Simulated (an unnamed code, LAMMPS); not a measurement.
# Molecular dynamics of Li+ PF6- in ethyl methyl carbonate at 330 K (188 atoms), part 2 of 3

Wanted: a short trajectory of Li+ PF6- in ethyl methyl carbonate at 330 K (188 atoms) with its pair distributions.

unnamed code; Kohn-Sham DFT, PBEsol, PAW (set soft_2), plane waves.

The cell: 48 C, 36 O, 96 H, 1 P, 6 F and 1 Li. The network of contacts between molecules at the start is that of the classical potential that made the cell. The functional has no dispersion term. The density was typed from a rule of thumb and may lie off the real one at this temperature. The Brillouin zone is sampled at Γ only, in a cell whose shortest periodic width is 13 Å.

So far. Step 3 (Single point at the start): Neighbours are counted within 1.34 Å (H-C), 1.85 Å (C-C), 1.73 Å (C-O), 2.43 Å (O-Li), 2.46 Å (F-Li), 2.00 Å (F-P).

## 4. Dynamics at 330 K

A Nosé–Hoover thermostat steers the temperature while disturbing the dynamics little. The time step is 0.5 fs, short enough for the stretching of bonds to hydrogen.

File input.yaml:

```yaml
crystal:
  lattice:
    - [12.94736, 0.0, 0.0]
    - [0.0, 12.94736, 0.0]
    - [0.0, 0.0, 12.94736]
  atoms:
    [... the 188 atom lines of step 3 ...]
kpoints:
  mp_grid: { grid: [1, 1, 1] }
hamiltonian:
  xc: pbesol
scf:
  occupations: { method: gaussian, width: 0.05 }
output:
  forces: true
md:
  timestep: 0.5
  n_steps: 140
  ensemble: nvt_nose_hoover
  temperature: 330
  initial_velocities: maxwell_boltzmann
  seed: 4317
```

Run with:

```console
> dft run input.yaml --threads 4 --pin off --max-ram 8192MiB --backend cpu --events-out ev --progress --plain --runs-dir out
```

Numbers of over 12 decimals in the logs are rounded to 6 here.

The log of the run:

```text
Warning: md: disabling space-group detection — thermal motion breaks the input geometry's symmetry, so no spatial operation reduces the k-mesh or symmetrises the density; time reversal is kept, so that k and −k are solved as one point where they differ and the mesh holds both, and exact exchange and, on two spinor components, a DFT+U term hold to it where the run has them: [...]
[...]
Crystal: 188 atoms, lattice volume = 2170.419 Å³
Basis set: ecut = 420 eV, 42499 PW (Γ), exchange–correlation on 180×180×180 points (8 copies of the dense FFT grid, shifted against one another)
Bands: 465, of which v1, the nominal top of the filled ones, is band 277 counted from 1 (276 counted from 0)
Symmetry: 1 space group operations
k-points: 1
[...]
SCF iter   1: F=—  HF=-39274.864995 eV  |F-HF|=—  |Δ(HF+E_count)|=         —  Δρ=7.66e-3  dr2=9.90e-1  ethr=1.77e-3  ⟨swp⟩=6.0  Hψ=2164  notcnv=0  defer=147
[...]
SCF iter  11: F=-39274.672716 eV  HF=-39274.672716 eV  |F-HF|=2.30e-9  |Δ(HF+E_count)|=   5.05e-8  Δρ=1.10e-6  dr2=2.62e-8  ethr=1.81e-11  ⟨swp⟩=4.0  Hψ=1174  notcnv=0
SCF 1 converged in 11 iterations: F = -39274.672716 eV  dr2 = 2.62e-8
[...]
md step     0: t =     0.00 fs  T =   330.0 K  F+E_penalty+E_count = -39274.67271627 eV  E_kin = 7.976635 eV  conserved = -39266.69608173 eV  (11 SCF iters)
[... from here on, the SCF cycles and remarks between the steps are left out ...]
md step     1: t =     0.50 fs  T =   332.3 K  F+E_penalty+E_count = -39274.72898455 eV  E_kin = 8.032326 eV  conserved = -39266.69665772 eV  (9 SCF iters)
md step     2: t =     1.00 fs  T =   332.8 K  F+E_penalty+E_count = -39274.73939246 eV  E_kin = 8.043482 eV  conserved = -39266.69590697 eV  (9 SCF iters)
md step     3: t =     1.50 fs  T =   331.8 K  F+E_penalty+E_count = -39274.71351704 eV  E_kin = 8.019371 eV  conserved = -39266.69413659 eV  (9 SCF iters)
md step     4: t =     2.00 fs  T =   330.3 K  F+E_penalty+E_count = -39274.67675315 eV  E_kin = 7.984661 eV  conserved = -39266.69207505 eV  (9 SCF iters)
md step     5: t =     2.50 fs  T =   329.7 K  F+E_penalty+E_count = -39274.65927032 eV  E_kin = 7.968692 eV  conserved = -39266.69055200 eV  (5 SCF iters)
md step     6: t =     3.00 fs  T =   330.7 K  F+E_penalty+E_count = -39274.68350638 eV  E_kin = 7.993417 eV  conserved = -39266.69005527 eV  (4 SCF iters)
md step     7: t =     3.50 fs  T =   333.7 K  F+E_penalty+E_count = -39274.75664273 eV  E_kin = 8.066060 eV  conserved = -39266.69053884 eV  (4 SCF iters)
md step     8: t =     4.00 fs  T =   338.4 K  F+E_penalty+E_count = -39274.87082808 eV  E_kin = 8.179132 eV  conserved = -39266.69163763 eV  (4 SCF iters)
md step     9: t =     4.50 fs  T =   344.0 K  F+E_penalty+E_count = -39275.00835907 eV  E_kin = 8.315275 eV  conserved = -39266.69300045 eV  (4 SCF iters)
md step    10: t =     5.00 fs  T =   349.7 K  F+E_penalty+E_count = -39275.14723068 eV  E_kin = 8.452701 eV  conserved = -39266.69440251 eV  (9 SCF iters)
md step    11: t =     5.50 fs  T =   354.5 K  F+E_penalty+E_count = -39275.26502457 eV  E_kin = 8.569157 eV  conserved = -39266.69567034 eV  (5 SCF iters)
md step    12: t =     6.00 fs  T =   357.7 K  F+E_penalty+E_count = -39275.34205394 eV  E_kin = 8.645176 eV  conserved = -39266.69657823 eV  (4 SCF iters)
md step    13: t =     6.50 fs  T =   358.6 K  F+E_penalty+E_count = -39275.36513255 eV  E_kin = 8.667860 eV  conserved = -39266.69683435 eV  (4 SCF iters)
md step    14: t =     7.00 fs  T =   357.2 K  F+E_penalty+E_count = -39275.33189546 eV  E_kin = 8.635069 eV  conserved = -39266.69621303 eV  (4 SCF iters)
md step    15: t =     7.50 fs  T =   354.1 K  F+E_penalty+E_count = -39275.25391257 eV  E_kin = 8.558351 eV  conserved = -39266.69473837 eV  (4 SCF iters)
md step    16: t =     8.00 fs  T =   350.1 K  F+E_penalty+E_count = -39275.15587006 eV  E_kin = 8.461982 eV  conserved = -39266.69282598 eV  (4 SCF iters)
md step    17: t =     8.50 fs  T =   346.5 K  F+E_penalty+E_count = -39275.06871434 eV  E_kin = 8.376147 eV  conserved = -39266.69124334 eV  (4 SCF iters)
md step    18: t =     9.00 fs  T =   344.4 K  F+E_penalty+E_count = -39275.01766935 eV  E_kin = 8.325287 eV  conserved = -39266.69077739 eV  (4 SCF iters)
md step    19: t =     9.50 fs  T =   344.1 K  F+E_penalty+E_count = -39275.01038810 eV  E_kin = 8.316737 eV  conserved = -39266.69174754 eV  (5 SCF iters)
md step    20: t =    10.00 fs  T =   344.9 K  F+E_penalty+E_count = -39275.03229525 eV  E_kin = 8.336321 eV  conserved = -39266.69375405 eV  (9 SCF iters)
md step    21: t =    10.50 fs  T =   345.6 K  F+E_penalty+E_count = -39275.05266985 eV  E_kin = 8.354239 eV  conserved = -39266.69587324 eV  (4 SCF iters)
md step    22: t =    11.00 fs  T =   345.0 K  F+E_penalty+E_count = -39275.03863955 eV  E_kin = 8.338587 eV  conserved = -39266.69713850 eV  (4 SCF iters)
md step    23: t =    11.50 fs  T =   342.1 K  F+E_penalty+E_count = -39274.97006145 eV  E_kin = 8.269807 eV  conserved = -39266.69696808 eV  (5 SCF iters)
[...]
md step   133: t =    66.50 fs  T =   353.6 K  F+E_penalty+E_count = -39275.38622678 eV  E_kin = 8.548135 eV  conserved = -39266.70081494 eV  (4 SCF iters)
md step   134: t =    67.00 fs  T =   352.7 K  F+E_penalty+E_count = -39275.36378300 eV  E_kin = 8.524517 eV  conserved = -39266.69989487 eV  (4 SCF iters)
md step   135: t =    67.50 fs  T =   347.7 K  F+E_penalty+E_count = -39275.24195410 eV  E_kin = 8.403353 eV  conserved = -39266.69711768 eV  (5 SCF iters)
md step   136: t =    68.00 fs  T =   340.4 K  F+E_penalty+E_count = -39275.06421892 eV  E_kin = 8.227142 eV  conserved = -39266.69348850 eV  (4 SCF iters)
md step   137: t =    68.50 fs  T =   333.1 K  F+E_penalty+E_count = -39274.88698096 eV  E_kin = 8.050905 eV  conserved = -39266.69040852 eV  (5 SCF iters)
md step   138: t =    69.00 fs  T =   327.7 K  F+E_penalty+E_count = -39274.75812874 eV  E_kin = 7.921435 eV  conserved = -39266.68897420 eV  (5 SCF iters)
md step   139: t =    69.50 fs  T =   325.2 K  F+E_penalty+E_count = -39274.70020654 eV  E_kin = 7.861006 eV  conserved = -39266.68944935 eV  (4 SCF iters)
md step   140: t =    70.00 fs  T =   325.3 K  F+E_penalty+E_count = -39274.70615177 eV  E_kin = 7.863124 eV  conserved = -39266.69124970 eV  (9 SCF iters)
SCF converged after 9 iterations
Free energy (F): -39274.706152 eV
[...]
Internal energy: -39274.706152 eV  (E = F + TS)
E sigma→0 (E₀):  -39274.706152 eV
Fermi energy:    0.661067 eV
[...]
--- Forces (eV/Å), atoms counted from 1 ---
  atom   1  C     -0.29811065     0.11450835     0.35810423
  atom   2  C     -2.34900995     0.76472401    -0.13817111
  atom   3  O      0.68209806    -0.74918940    -0.90281157
  atom   4  C     -0.51554745     1.70847129     0.98650972
  atom   5  O      1.61676501    -1.11946013    -1.14841269
  atom   6  O     -0.64332014    -0.08502498     1.09178715
  atom   7  C      0.90187612     0.94755586    -2.35209086
  atom   8  H      0.56116815     0.24692664    -0.50522359
  atom   9  H      0.09370587     0.13293344    -0.05368129
  atom  10  H     -0.32229648    -0.12748253     0.19613142
  atom  11  H      1.81548460    -0.34875484     0.98180688
  atom  12  H     -0.18942691    -0.89780697     0.03748907
  atom  13  H     -0.58252973    -0.06130139    -0.21288237
  atom  14  H     -0.67673162     0.18883711     0.71125452
[...]
atom 187  F      0.03274151     1.26186665     1.00028176
  atom 188  Li    -0.24160909     0.15593897    -0.44594650
  max |Σ_I F_I| component: 6.58e-5 eV/Å
--- MD trajectory: 140 steps, t = 0.0 → 70.0 fs ---
  final state: T = 325.3 K   F+E_penalty+E_count = -39274.70615177 eV   E_kin = 7.863124 eV
  conserved energy: peak-to-peak 1.274e-2 eV (6.779e-5 eV/atom) over 70.0 fs
```

Elapsed: 30 min, on 4 threads of Arm Neoverse V2, shared host; peak memory 3.3 GiB; 1.9 h of CPU time.

The program notes that it switched symmetry off.

Rows from the run:

```tsv
time (fs)	T (K)	potential (meV/atom)	conserved (meV/atom)
0.0	330	0.0	0.00
4.5	344	-1.8	0.02
9.5	344	-1.8	0.02
14.0	320	1.3	0.04
18.5	347	-2.2	0.01
23.5	337	-0.9	0.02
28.0	342	-1.6	0.01
32.5	362	-4.3	0.00
37.5	354	-3.3	0.01
42.0	336	-1.0	0.03
46.5	323	0.6	0.04
51.5	336	-1.1	0.03
56.0	362	-4.7	-0.01
60.5	322	0.4	0.00
65.5	342	-2.3	0.00
70.0	325	-0.2	0.03
```

Mean square displacement from the first frame to the last: C 0.13 Å², O 0.11 Å², H 0.45 Å², P 0.024 Å², F 0.075 Å², Li 0.037 Å².

Table of mean square displacement by time lag:

```tsv
time lag (fs)	C (Å²)	F (Å²)	H (Å²)	Li (Å²)	O (Å²)	P (Å²)
0.5	2.0e-5	1.6e-5	1.9e-4	5.8e-5	1.5e-5	6.7e-6
3.0	7.0e-4	5.7e-4	0.00617	0.00205	5.3e-4	2.4e-4
4.5	0.00152	0.00128	0.0126	0.00454	0.00117	5.4e-4
7.5	0.00386	0.00350	0.0274	0.0121	0.00307	0.00147
10.5	0.00680	0.00665	0.0423	0.0227	0.00560	0.00285
13.0	0.00948	0.00985	0.0550	0.0333	0.00802	0.00430
14.5	0.0111	0.0120	0.0620	0.0403	0.00957	0.00528
17.5	0.0144	0.0164	0.0725	0.0552	0.0128	0.00746
20.5	0.0178	0.0210	0.0797	0.0707	0.0163	0.00982
22.0	0.0196	0.0233	0.0843	0.0785	0.0181	0.0110
24.5	0.0228	0.0271	0.0958	0.0910	0.0214	0.0131
27.5	0.0272	0.0315	0.115	0.104	0.0255	0.0154
30.5	0.0320	0.0356	0.136	0.115	0.0301	0.0174
32.0	0.0347	0.0376	0.148	0.120	0.0326	0.0183
35.0	0.0405	0.0414	0.174	0.126	0.0378	0.0198
```

The drift taken off is the plain mean over atoms, not the centre of mass, so with hydrogen in the cell the heavy atoms' values at short lags are too large.

Over the second half of 70 fs the temperature averages 338 K with swings of 15 K r.m.s. The conserved energy stays within 0.068 meV/atom, peak to peak. From first frame to last H has the largest mean square displacement, 0.45 Å² at the end; the farthest move is 1.93 Å. The run spans 0.07 ps, too short for its means to be equilibrium values.

## 5. Structure statistics late in the run

The g(r) is a mean over the second half; what follows it is taken at the last frame.

Bonds before and after, by the cutoffs listed below:

```tsv
pair	bonds before	bonds after	mean before (Å)	mean after (Å)	spread before (Å)	spread after (Å)
H-C	96	96	1.097	1.103	0.024	0.028
C-C	12	12	1.521	1.515	0.035	0.030
C-O	60	60	1.356	1.364	0.078	0.100
O-Li	3	3	1.942	1.929	0.063	0.104
F-Li	1	1	2.095	2.262	0.000	0.000
F-P	6	6	1.608	1.664	0.025	0.028
```

Density 1.07 g/cm³, 11.54 Å³ an atom.

Mean of 16 frames. g(r), total and by pair (bins of 0.2 Å):

```tsv
r (Å)	total	H-H	H-C	H-O	H-F	H-Li	H-P
1.00	1.86	0.00	7.15	0.00	0.00	0.00	0.00
1.20	2.46	0.00	7.65	0.00	0.00	0.00	0.00
1.40	1.21	0.00	0.00	0.00	0.00	0.00	0.00
1.60	0.37	0.29	0.00	0.00	0.00	0.00	0.00
1.80	1.19	4.45	0.00	0.05	0.00	0.00	0.00
2.00	0.70	0.31	0.39	2.43	0.04	0.00	0.00
2.20	1.30	0.41	1.99	1.48	0.66	0.00	0.00
2.40	0.90	1.02	0.40	0.68	0.70	0.00	0.00
2.60	0.79	1.02	0.59	1.17	0.85	0.48	0.00
2.80	0.60	0.52	0.52	1.12	0.82	0.58	0.00
3.00	0.63	0.88	0.56	0.74	0.99	0.68	0.12
3.20	0.76	0.80	0.93	0.67	0.80	0.27	1.24
3.40	0.80	0.73	0.74	1.00	0.66	0.58	1.94
3.60	0.84	0.88	0.80	0.88	0.66	1.48	1.33
3.80	0.97	0.96	0.98	1.38	0.82	1.67	1.27
4.00	1.00	0.93	1.03	1.17	0.98	1.48	0.35
4.20	1.08	1.00	1.00	1.15	1.18	1.02	0.75
4.40	1.13	1.07	1.20	1.15	1.22	1.03	1.44
4.60	1.15	1.08	1.33	1.10	1.12	0.53	1.17
4.80	1.15	1.08	1.21	1.05	1.13	1.02	1.44
5.00	1.10	1.06	1.15	0.97	1.20	0.92	1.30
5.20	1.08	1.06	1.12	0.95	0.75	0.77	1.25
5.40	1.13	1.07	1.11	1.14	1.15	1.01	1.36
5.60	1.06	1.07	1.00	1.10	1.16	0.97	1.02
5.80	1.01	1.00	1.04	0.99	0.88	1.50	1.08
6.00	1.00	1.00	1.01	0.99	1.03	1.43	0.69
6.20	0.98	1.02	0.91	0.97	1.21	1.66	0.75
6.40	0.93	0.97	0.94	0.91	1.07	1.02	0.79
```

Bonds by pair of elements; cutoffs follow the first minimum of g(r), held within bounds set by covalent radii, and pairs that aren't listed don't count as bonded:

```tsv
pair A-B	cutoff (Å)	bonds	mean length (Å)	spread (Å)	shortest (Å)	B about A	A about B
H-C	1.34	96	1.10	0.028	1.05	1	2
C-C	1.85	12	1.51	0.03	1.48	0.5	0.5
C-O	1.73	60	1.36	0.1	1.18	1.25	1.67
O-Li	2.58	3	1.93	0.104	1.79	0.083	3
F-Li	2.46	1	2.26	0	2.26	0.167	1
F-P	2	6	1.66	0.028	1.63	1	6
```

How many atoms have how many bonded neighbours:

```tsv
element	mean	1	2	3	4	6
C	3.75	0	0	12	36	0
F	1.17	5	1	0	0	0
H	1	96	0	0	0	0
Li	4	0	0	0	1	0
O	1.75	9	27	0	0	0
P	6	0	0	0	0	1
```

Bond angles, per cent of each kind in bins of 5°:

```tsv
angle (°)	H-C-H	H-C-O	C-C-H	O-C-O	C-O-C
90–95	0.0	1.7	0.0	0.0	0.0
95–100	1.2	1.7	0.0	0.0	0.0
100–105	10.7	15.0	15.0	13.9	0.0
105–110	38.1	48.3	31.7	16.7	4.2
110–115	39.3	31.7	38.3	0.0	37.5
115–120	10.7	1.7	13.3	5.6	41.7
120–125	0.0	0.0	1.7	22.2	12.5
125–130	0.0	0.0	0.0	25.0	4.2
130–135	0.0	0.0	0.0	13.9	0.0
135–140	0.0	0.0	0.0	2.8	0.0
```

Bond angles (no mean is given where the spread exceeds 20°):

```tsv
angle	count	mean (°)	spread (°)
H-C-H	84	109	4.1
H-C-O	60	108	4.2
C-C-H	60	110	4.4
O-C-O	36	120	10.8
C-O-C	24	117	3.8
```

Bond length by coordination (bonds to H left out):

```tsv
element	coordination	atoms	mean bond length (Å)
C	3	12	1.30
C	4	36	1.49
F	1	5	1.67
F	2	1	1.95
O	1	9	1.2
O	2	27	1.42
```

First main peaks of g(r), for some of the pairs, lie near 1.8 Å (H-H), 1.1 Å (H-C) and 2.1 Å (H-O). By these cutoffs 75 % of C atoms have 4, 83 % of F atoms have 1, all H atoms have 1 and all Li atoms have 4 bonded neighbours. The H-C-H angle averages 109° with a spread of 4°.

(Continued in part 3 of 3.)

[Logs are printed without paths, hosts, clocks, repeated set-up lines and the standing remarks that a program may print on its own settings, such as how far it seeks lower states.]

[Hosts, paths, dates, database ids (printed as entryN), source tags and the programs' standing remarks are cut or masked in the printed files.]
